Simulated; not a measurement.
# The 1T-ZrS2 bilayer (AA) between two gates

Aim: charge, voltage and capacitance of the 1T-ZrS2 bilayer (AA) in a field-effect set-up.

Main program and level: unnamed code; plane-wave DFT, PBE-D3(BJ), built-in PAW.

## 1. Set-up

The cell holds 6 atoms: 4 S and 2 Zr. Cell: a = 3.680 Å, b = 3.680 Å, c = 27.302 Å, α = 90.0°, β = 90.0°, γ = 120.0°. Regions: layer 1: 1T-ZrS2, 3 atoms (2 S and 1 Zr); layer 2: 1T-ZrS2, 3 atoms (2 S and 1 Zr). Vacuum lies along c.

## 2. Relaxing the slab

The starting cell is a guess, so the in-plane lattice and the atoms are relaxed first, with the slab cut off from its images along the normal. The program lengthens the vector along the normal by itself, so c and the volume that it reports differ from the typed ones.

File input.yaml:

```yaml
crystal:
  lattice:
    - [3.68, 0.0, 0.0]
    - [-1.84, 3.1869734859, 0.0]
    - [0.0, 0.0, 27.3016082603]
  atoms:
    - { symbol: S, position: [0.6666666667, 0.3333333333, 0.3296509097] }
    - { symbol: Zr, position: [0.0, 0.0, 0.3873545457] }
    - { symbol: S, position: [0.3333333333, 0.6666666667, 0.4450581817] }
    - { symbol: S, position: [0.6666666667, 0.3333333333, 0.5549418183] }
    - { symbol: Zr, position: [0.0, 0.0, 0.6126454543] }
    - { symbol: S, position: [0.3333333333, 0.6666666667, 0.6703490903] }
  periodic: [true, true, false]
kpoints:
  mp_grid: { grid: [12, 12, 1] }
hamiltonian:
  xc: pbe
  dispersion: d3bj
scf:
  occupations: { method: fermi_dirac, width: 0.05 }
  convergence: { dr2_threshold: 1.0e-09 }
relax:
  f_tol: 0.004
  max_steps: 90
  cell: {}
output:
  write_potential: true
  write_density: true
  volumetric_format: npy
```

Run with:

```
dft run input.yaml --threads 8 --pin off --max-ram 12288MiB --backend cpu --events-out ev --progress --plain --runs-dir out
```

Numbers of over 12 decimals in the logs are rounded to 6 here.

The log of the run:

```text
Warning: crystal.periodic: the lattice vector that does not repeat stood 0.000° off the slab's normal, 27.302 Å along it as the deck builds it. The run solves the slab on a vector along the normal, 42.403 Å long, with every atom where it was (on the deck's vector they left 18.00 Å outside them, and the widest stretch free of ions among them is 3.00 Å). A fractional position that the run reports is one of the run's ce [...]
Warning: relax.cell: scf.convergence.dr2_threshold = 1e-9 eV is looser than the 1.61051307942e-10 eV advised for a relaxation that steers and ends on the stress (1e-10 eV for each atom of the cell: 6, times the square of relax.cell.stress_2d_tol = 0.05 N/m over 19.3 Å (the atoms' height at the walk's start and 5 Å past either face), 2.590e-2 GPa, over a crystal's default 0.05). What an SCF threshold leaves in a stress goes as its square root, and in the free energy as the threshold itself, and one threshold admits the most on a small cell: [figures from the program's tests cut] Set scf.convergence.dr2_threshold to 1.61051307942e-10 eV or tighter. [rest of the remark cut]
crystal.periodic: the lattice vector that does not repeat stood 0.000° off the slab's normal, 27.302 Å along it as the deck builds it. The run solves the slab on a vector along the normal, 42.403 Å long, with every atom where it was (on the deck's vector they left 18.00 Å outside them, and the widest stretch free of ions among them is 3.00 Å). A fractional position that the run reports is one of the run's cell, which [...]
Engine: dft, aarch64-unknown-linux-gnu
Pseudopotentials: kind: paw
Pseudopotential: S, paw, valence charge 6, recommended cutoff 420 eV (normal), S.paw
Pseudopotential: Zr, paw, valence charge 12, recommended cutoff 420 eV (normal), Zr.paw
Functional definition: PBE
  parameter kappa = 0.804
  parameter beta = 0.066725
  exchange = pbe_x(kappa = kappa, mu = beta*pi^2/3)
  correlation = pbe_c(beta = beta)
Crystal: 6 atoms, lattice volume = 497.308 Å³
Basis set: ecut = 420 eV, 9717 PW (Γ), exchange–correlation on 50×50×576 points (8 copies of the dense FFT grid, shifted against one another)
Bands: 30, of which v1, the nominal top of the filled ones, is band 24 counted from 1 (23 counted from 0)
Symmetry: 12 space group operations
Space group: P-3m1 (ITA 164), of the structure as read, at distance tolerance 7.9e-5 Å
k-points: 19 of 144
Non-local potential: S, projectors of the file, l = 0: 2, l = 1: 2, l = 2: 2
Non-local potential: Zr, projectors of the file, l = 0: 3, l = 1: 2, l = 2: 2, l = 3: 2
PAW form: soft (Blöchl's): semilocal exchange-correlation on the pseudo side does not see the compensation charge
PAW one-centre angular grid: S, 110 points (default); XC on 64 Gauss nodes
PAW one-centre angular grid: Zr, 590 points (default); XC on 64 Gauss nodes
Initial density: superposition of atomic densities (neutral atoms: chi_scale 0, normalization atom), corrected by the library's trained network
Initial wavefunctions: pseudopotential atomic-orbital guess
Functional: x = pbe(κ = 0.804, μ = 0.219515), c = pbe(β = 0.066725)
SCF iter   1: F=—  HF=-11986.627439 eV  |F-HF|=—  |Δ(HF+E_count)|=         —  Δρ=7.38e-4  dr2=1.58e-2  ethr=1.77e-3  ⟨swp⟩=10.3  Hψ=3615  notcnv=0
preconditioner: auto → Resta (q_TF=auto, 1.848 Å⁻¹)  ε∞=2.9  [insulator: Δε(μ)=0.740 eV  Ē_g=6.880 eV  σ=0.050 eV  W_gap=1.00  n_scr=24 (ndim 8)  ℏωp=9.4 eV  f_vac=0.696  D(μ)=0.00/eV (n_scr^D=0)  ε∞_Penn≈2.9  vacuum switching on, ρ_ref=3.4e-3 e/Å³]
SCF iter   2: F=—  HF=-11986.627537 eV  |F-HF|=—  |Δ(HF+E_count)|=   9.82e-5  Δρ=6.47e-4  dr2=1.24e-2  ethr=3.30e-5  ⟨swp⟩=3.5  Hψ=1426  notcnv=0  defer=8
SCF iter   3: F=—  HF=-11986.626426 eV  |F-HF|=—  |Δ(HF+E_count)|=   1.11e-3  Δρ=2.59e-4  dr2=5.25e-4  ethr=2.59e-5  ⟨swp⟩=2.0  Hψ=692  notcnv=0  defer=8
SCF iter   4: F=—  HF=-11986.627311 eV  |F-HF|=—  |Δ(HF+E_count)|=   8.85e-4  Δρ=8.73e-5  dr2=1.36e-4  ethr=1.09e-6  ⟨swp⟩=3.4  Hψ=1218  notcnv=0  defer=8
SCF iter   5: F=—  HF=-11986.627371 eV  |F-HF|=—  |Δ(HF+E_count)|=   6.01e-5  Δρ=4.59e-5  dr2=3.10e-5  ethr=2.84e-7  ⟨swp⟩=2.5  Hψ=949  notcnv=0  defer=8
SCF iter   6: F=—  HF=-11986.627386 eV  |F-HF|=—  |Δ(HF+E_count)|=   1.56e-5  Δρ=1.81e-5  dr2=8.36e-6  ethr=6.45e-8  ⟨swp⟩=2.8  Hψ=967  notcnv=0  defer=8
SCF iter   7: F=—  HF=-11986.627385 eV  |F-HF|=—  |Δ(HF+E_count)|=   1.60e-6  Δρ=6.06e-6  dr2=1.95e-7  ethr=1.74e-8  ⟨swp⟩=2.5  Hψ=857  notcnv=0  defer=8
SCF iter   8: F=—  HF=-11986.627546 eV  |F-HF|=—  |Δ(HF+E_count)|=   1.62e-4  Δρ=1.09e-6  dr2=7.99e-9  ethr=4.06e-10  ⟨swp⟩=3.2  Hψ=1262  notcnv=0  defer=8
SCF iter   9: F=-11986.627546 eV  HF=-11986.627546 eV  |F-HF|=1.48e-9  |Δ(HF+E_count)|=   1.80e-9  Δρ=2.67e-7  dr2=4.68e-10  ethr=2.08e-12  ⟨swp⟩=10.0  Hψ=5271  notcnv=0
SCF 1 converged in 9 iterations: F = -11986.627546 eV  dr2 = 4.68e-10
  greatest PAW one-centre occupation: 0.995 electrons in one spin orbital (limit 2), on the Zr atom at site 4 (counted from 0), in its partial waves of l = 0
relax step   1: F+E_penalty+E_count = -11986.62754635 eV  Δ(F+E_penalty+E_count) = +0.000e0 eV  max|allowed force component| = 1.362e0 eV/Å  Δτ_max = 0.0000 Å  P = -7.550 N/m  Ω = 497.308 Å³  fix = [c, alpha, beta]  reactions: c +0.000 N/m  (9 SCF iters, accepted)
Crystal: 6 atoms, lattice volume = 489.186 Å³
Basis set: ecut = 420 eV, 9417 PW (Γ), exchange–correlation on 50×50×576 points (8 copies of the dense FFT grid, shifted against one another)
Initial density: handed on by an earlier stage of this run
Initial wavefunctions: those handed on with the density
iter 1 solved again at ethr=1.26e-3 eV; its pass at ethr=3.10e-3 eV (dr2=6.03e-1 eV) is discarded
SCF iter   1: F=—  HF=-11987.030339 eV  |F-HF|=—  |Δ(HF+E_count)|=         —  Δρ=5.90e-3  dr2=6.81e-1  ethr=1.26e-3  ⟨swp⟩=2.0  Hψ=4151  notcnv=0
preconditioner: auto → Resta (q_TF=auto, 1.853 Å⁻¹)  ε∞=2.7  [insulator: Δε(μ)=1.156 eV  Ē_g=7.188 eV  σ=0.050 eV  W_gap=1.00  n_scr=24 (ndim 8)  ℏωp=9.5 eV  f_vac=0.705  D(μ)=0.00/eV (n_scr^D=0)  ε∞_Penn≈2.7  vacuum switching on, ρ_ref=3.7e-3 e/Å³]
SCF iter   2: F=—  HF=-11986.897397 eV  |F-HF|=—  |Δ(HF+E_count)|=   1.33e-1  Δρ=2.77e-3  dr2=6.66e-2  ethr=1.26e-3  ⟨swp⟩=3.3  Hψ=1079  notcnv=0
SCF iter   3: F=—  HF=-11986.882016 eV  |F-HF|=—  |Δ(HF+E_count)|=   1.54e-2  Δρ=1.05e-3  dr2=7.55e-3  ethr=1.39e-4  ⟨swp⟩=2.8  Hψ=1175  notcnv=0
SCF iter   4: F=—  HF=-11986.880779 eV  |F-HF|=—  |Δ(HF+E_count)|=   1.24e-3  Δρ=3.93e-4  dr2=2.17e-3  ethr=1.57e-5  ⟨swp⟩=3.3  Hψ=1222  notcnv=0
[...]
preconditioner: auto → Resta (q_TF=auto, 1.853 Å⁻¹)  ε∞=2.7  [insulator: Δε(μ)=1.099 eV  Ē_g=7.289 eV  σ=0.050 eV  W_gap=1.00  n_scr=24 (ndim 8)  ℏωp=9.5 eV  f_vac=0.707  D(μ)=0.00/eV (n_scr^D=0)  ε∞_Penn≈2.7  vacuum switching on, ρ_ref=3.9e-3 e/Å³]
SCF iter   2: F=—  HF=-11987.033527 eV  |F-HF|=—  |Δ(HF+E_count)|=   2.35e-2  Δρ=2.81e-3  dr2=1.23e-1  ethr=5.57e-4  ⟨swp⟩=3.1  Hψ=1015  notcnv=0
SCF iter   3: F=—  HF=-11987.021714 eV  |F-HF|=—  |Δ(HF+E_count)|=   1.18e-2  Δρ=2.04e-3  dr2=2.40e-2  ethr=2.56e-4  ⟨swp⟩=3.1  Hψ=1049  notcnv=0
SCF iter   4: F=—  HF=-11987.021930 eV  |F-HF|=—  |Δ(HF+E_count)|=   2.16e-4  Δρ=9.03e-4  dr2=7.97e-3  ethr=4.99e-5  ⟨swp⟩=2.6  Hψ=999  notcnv=0  defer=1
SCF iter   5: F=—  HF=-11987.021097 eV  |F-HF|=—  |Δ(HF+E_count)|=   8.32e-4  Δρ=2.57e-4  dr2=2.22e-4  ethr=1.66e-5  ⟨swp⟩=2.9  Hψ=959  notcnv=0  defer=1
SCF iter   6: F=—  HF=-11987.021161 eV  |F-HF|=—  |Δ(HF+E_count)|=   6.37e-5  Δρ=4.91e-5  dr2=1.06e-5  ethr=4.62e-7  ⟨swp⟩=3.2  Hψ=1244  notcnv=0  defer=1
SCF iter   7: F=—  HF=-11987.021161 eV  |F-HF|=—  |Δ(HF+E_count)|=   1.37e-7  Δρ=1.15e-5  dr2=4.94e-7  ethr=2.21e-8  ⟨swp⟩=3.3  Hψ=1318  notcnv=0  defer=1
SCF iter   8: F=—  HF=-11987.021318 eV  |F-HF|=—  |Δ(HF+E_count)|=   1.57e-4  Δρ=2.48e-6  dr2=3.14e-8  ethr=1.03e-9  ⟨swp⟩=3.6  Hψ=1344  notcnv=0  defer=1
SCF iter   9: F=—  HF=-11987.021318 eV  |F-HF|=—  |Δ(HF+E_count)|=   2.72e-8  Δρ=4.30e-7  dr2=1.38e-9  ethr=6.55e-11  ⟨swp⟩=3.3  Hψ=1227  notcnv=0  defer=1
SCF iter  10: F=-11987.021318 eV  HF=-11987.021318 eV  |F-HF|=8.00e-11  |Δ(HF+E_count)|=  8.57e-10  Δρ=1.27e-7  dr2=1.24e-10  ethr=2.08e-12  ⟨swp⟩=11.4  Hψ=4526  notcnv=0
SCF 3 converged in 10 iterations: F = -11987.021318 eV  dr2 = 1.24e-10
relax step   3: F+E_penalty+E_count = -11987.02131833 eV  Δ(F+E_penalty+E_count) = -1.405e-1 eV  max|allowed force component| = 7.173e-2 eV/Å  Δτ_max = 0.1935 Å  P = -0.788 N/m  Ω = 489.323 Å³  energy of the carried Pulay correction = +1.870e-4 eV  fix = [c, alpha, beta]  reactions: c -0.000 N/m  (10 SCF iters, accepted)
[...]
relax step   4: F+E_penalty+E_count = -11987.00779241 eV  Δ(F+E_penalty+E_count) = +1.353e-2 eV  max|allowed force component| = 1.528e-1 eV/Å  Δτ_max = 0.1950 Å  P = +0.048 N/m  Ω = 486.600 Å³  energy of the carried Pulay correction = +2.514e-4 eV  fix = [c, alpha, beta]  (11 SCF iters, rejected (line search))
[...]
relax step   5: F+E_penalty+E_count = -11987.02775636 eV  Δ(F+E_penalty+E_count) = -6.438e-3 eV  max|allowed force component| = 2.090e-2 eV/Å  Δτ_max = 0.0535 Å  P = -0.021 N/m  Ω = 487.189 Å³  energy of the carried Pulay correction = +2.375e-4 eV  fix = [c, alpha, beta]  reactions: c -0.000 N/m  (11 SCF iters, accepted)
[...]
relax step   6: F+E_penalty+E_count = -11987.02851418 eV  Δ(F+E_penalty+E_count) = -7.578e-4 eV  max|allowed force component| = 2.783e-3 eV/Å  Δτ_max = 0.0241 Å  P = +0.022 N/m  Ω = 486.799 Å³  energy of the carried Pulay correction = +2.467e-4 eV  fix = [c, alpha, beta]  reactions: c +0.000 N/m  (9 SCF iters, accepted)
Initial wavefunctions: pseudopotential atomic-orbital guess (no wavefunctions were taken with the density)
iter 1 solved again at ethr=7.20e-8 eV; its pass at ethr=3.10e-3 eV (dr2=3.46e-5 eV) is discarded
SCF iter   1: F=—  HF=-11987.028030 eV  |F-HF|=—  |Δ(HF+E_count)|=         —  Δρ=1.01e-5  dr2=6.13e-8  ethr=7.20e-8  ⟨swp⟩=6.5  Hψ=6612  notcnv=0
preconditioner: auto → Resta (q_TF=auto, 1.854 Å⁻¹)  ε∞=2.7  [insulator: Δε(μ)=1.011 eV  Ē_g=7.250 eV  σ=0.050 eV  W_gap=1.00  n_scr=24 (ndim 8)  ℏωp=9.5 eV  f_vac=0.710  D(μ)=0.00/eV (n_scr^D=0)  ε∞_Penn≈2.7  vacuum switching on, ρ_ref=3.8e-3 e/Å³]
SCF iter   2: F=—  HF=-11987.028232 eV  |F-HF|=—  |Δ(HF+E_count)|=   2.02e-4  Δρ=5.18e-6  dr2=1.72e-8  ethr=1.28e-10  ⟨swp⟩=3.9  Hψ=1683  notcnv=0
SCF iter   3: F=—  HF=-11987.028232 eV  |F-HF|=—  |Δ(HF+E_count)|=   4.68e-8  Δρ=1.44e-6  dr2=1.60e-8  ethr=3.58e-11  ⟨swp⟩=2.6  Hψ=1130  notcnv=0
SCF iter   4: F=-11987.028232 eV  HF=-11987.028232 eV  |F-HF|=5.24e-10  |Δ(HF+E_count)|=  4.75e-10  Δρ=2.76e-7  dr2=4.72e-10  ethr=2.08e-12  ⟨swp⟩=15.3  Hψ=5671  notcnv=0
SCF 7 converged in 4 iterations: F = -11987.028232 eV  dr2 = 4.72e-10
relax step   7: F+E_penalty+E_count = -11987.02823216 eV  Δ(F+E_penalty+E_count) = +2.820e-4 eV  max|allowed force component| = 2.774e-3 eV/Å  Δτ_max = 0.0000 Å  P = +0.024 N/m  Ω = 486.799 Å³  fix = [c, alpha, beta]  reactions: c +0.000 N/m  stress off target by 2.36e-2 N/m on what of the cell is left free  SCF on the basis re-selected at this cell (its energy is not comparable with the rows above)  (4 SCF iters)
basis re-selected at this cell: Δ(F+E_penalty+E_count) = +2.820e-4 eV, ΔP = +0.001 N/m vs the last step (what re-selecting the basis moved, of the pressure what is left beyond the Pulay correction that the steps carried, after the strain that the cell walked since its last selection, with what the two solves' SCF thresholds leave and, on support functions, any second-order correction that the steps lacked; it is no m [...]
SCF converged after 4 iterations
Free energy (F): -11987.028232 eV
Harris-Foulkes:  -11987.028232 eV  (|F-HF|=5.24e-10)
Internal energy: -11987.028229 eV  (E = F + TS)
E sigma→0 (E₀):  -11987.028231 eV
Entropy (-TS):   -0.000003 eV (-0.000 meV/atom)
Fermi energy:    -5.892349 eV
--- Per-component energies (eV) ---
  E_band       = -971.248838
  E_kinetic    = 1094.289228
  E_local      = -130063.447692  (includes V_loc(G=0)·N_el)
  E_nonlocal   = 269.272326
  E_hartree    = 64320.708531
  E_xc         = -714.040469
  E_vxc        = -734.321632  (∫ρ·V_xc dr)
  E_paw        = -8307.712053  (= ΣΔE_a)
  E_vpaw       = -178.456260  (= ΣTr[D̂ρ^β])
  E_aug_tail   = 0.000054  (compensation charges beyond the density's cutoff)
  E_ewald      = 61415.707231
  E_disp       = -1.805385  (pairwise vdW)
  E_smearing   = -0.000003  (= −TS)
  E_closure    = 0.000000  (closes the sum)
  Σ components = -11987.028232   (vs F -11987.028232, Δ=0.00e0)
--- Forces (eV/Å), atoms counted from 1 ---
  atom   1  S      0.00000000     0.00000000     0.00124614
  atom   2  Zr    -0.00000000    -0.00000000     0.00277429
  atom   3  S      0.00000000    -0.00000000    -0.00127465
  atom   4  S     -0.00000000     0.00000000     0.00127465
  atom   5  Zr    -0.00000000     0.00000000    -0.00277429
  atom   6  S      0.00000000    -0.00000000    -0.00124614
  max |Σ_I F_I| component: 1.86e-17 eV/Å
--- 2D stress c σ (N/m, compression-positive) ---
        0.023646       0.000000      -0.000000
        0.000000       0.023646      -0.000000
       -0.000000      -0.000000       0.000000
  P = ½ c Tr σ = 0.0236 N/m
--- Band table (eV; the first three rows and the last of 19) ---
  k-point 0: bands = [... 20 lower, -6.4760, -6.4760, -6.3793, -6.3793, -4.7358, -4.7358, -4.7112, -4.7112, ... 2 higher]
  k-point 1: bands = [... 20 lower, -6.8512, -6.6880, -6.6055, -6.5768, -4.6743, -4.6399, -4.4866, -4.4595, ... 2 higher]
  k-point 2: bands = [... 20 lower, -7.0860, -7.0636, -6.9373, -6.5669, -4.7408, -4.7180, -3.9872, -3.9822, ... 2 higher]
  k-point 18: bands = [... 20 lower, -8.1948, -8.1773, -8.1773, -7.8402, -3.9850, -3.9214, -3.3448, -3.3448, ... 2 higher]
  the weakly bound empty levels are not read free of the cell's end (no_gap_told)
--- Relaxed structure (6 steps of the walk, 5 accepted, 1 SCFs on fresh bases) ---
  F+E_penalty+E_count = -11987.02823216 eV   max|allowed force component| = 2.774e-3 eV/Å   (the final SCF, on the basis selected at the relaxed cell)
  cell:  # Å, volume = 486.7991 Å³
    - [3.640912, 0.0, 0]
    - [-1.820456, 3.153122, 0]
    - [0, 0, 42.403217]
  atoms:
    - { symbol: S, position: [0.666667, 0.333333, 0.219711] }
    - { symbol: Zr, position: [0, 0, 0.254185] }
    - { symbol: S, position: [0.333333, 0.666667, 0.288595] }
    - { symbol: S, position: [0.666667, 0.333333, 0.355262] }
    - { symbol: Zr, position: [0, 0, 0.389672] }
    - { symbol: S, position: [0.333333, 0.666667, 0.424146] }
```

The job ended after 24 s (8 threads of Arm Neoverse V1, shared host; peak memory 1.4 GiB; 3 min of CPU time).

The steps of the relaxation:

| step | energy less that of the first step (eV) | largest force component (eV/Å) | volume (Å³) |
| --- | --- | --- | --- |
| 1 | 0.0000 | 1.3619 | 497.31 |
| 2 | -0.2533 | 0.8827 | 489.19 |
| 3 | -0.3938 | 0.0717 | 489.32 |
| 4 | -0.3802 | 0.1528 | 486.60 |
| 5 | -0.4002 | 0.0209 | 487.19 |
| 6 | -0.4010 | 0.0028 | 486.80 |
| 7* | -0.4007 | 0.0028 | 486.80 |

Relaxation steps marked * repeat the geometry before them on a plane-wave basis chosen anew for their cell, so energy and pressure can jump there. Relaxation step 4 was tried and not accepted.

The run keeps the 12 symmetry operations that it works with, so distortions that break them were not tested.

| cell as run | before | after | change |
| --- | --- | --- | --- |
| a (Å) | 3.680 | 3.641 | -1.1 % |
| b (Å) | 3.680 | 3.641 | -1.1 % |

The atoms that moved most (Å, along periodic axes as changes of fractional coordinates times the final cell, across vacuum about the mean position):

| atom | dx | dy | dz | length |
| --- | --- | --- | --- | --- |
| S6 | 0.000 | 0.000 | -0.316 | 0.316 |
| S1 | 0.000 | 0.000 | 0.316 | 0.316 |
| Zr2 | 0.000 | 0.000 | 0.203 | 0.203 |
| Zr5 | 0.000 | 0.000 | -0.203 | 0.203 |
| S3 | 0.000 | 0.000 | 0.087 | 0.087 |
| S4 | 0.000 | 0.000 | -0.087 | 0.087 |

The relaxed structure:

```xyz
6
Lattice="3.6409 0.0000 0.0000 -1.8205 3.1531 0.0000 0.0000 0.0000 42.4032" Properties=species:S:1:pos:R:3
S     1.8205    1.0510    9.3165
Zr    0.0000    0.0000   10.7783
S     0.0000    2.1021   12.2374
S     1.8205    1.0510   15.0642
Zr    0.0000    0.0000   16.5233
S     0.0000    2.1021   17.9851
```

The lattice constant a goes from 3.680 to 3.641 Å.

[end of part 1 of 3]

[Logs are printed without paths, hosts, clocks, repeated set-up lines and the standing remarks that a program may print on its own settings, such as how far it seeks lower states.]

[Hosts, paths, dates, database ids (printed as entryN), source tags and the programs' standing remarks are cut or masked in the printed files.]

[Maps of the electrostatic potential energy from the program leave out the sawtooth potential of an applied field or a dipole correction, so their vacuum need not be flat; planar profiles and work functions include it.]
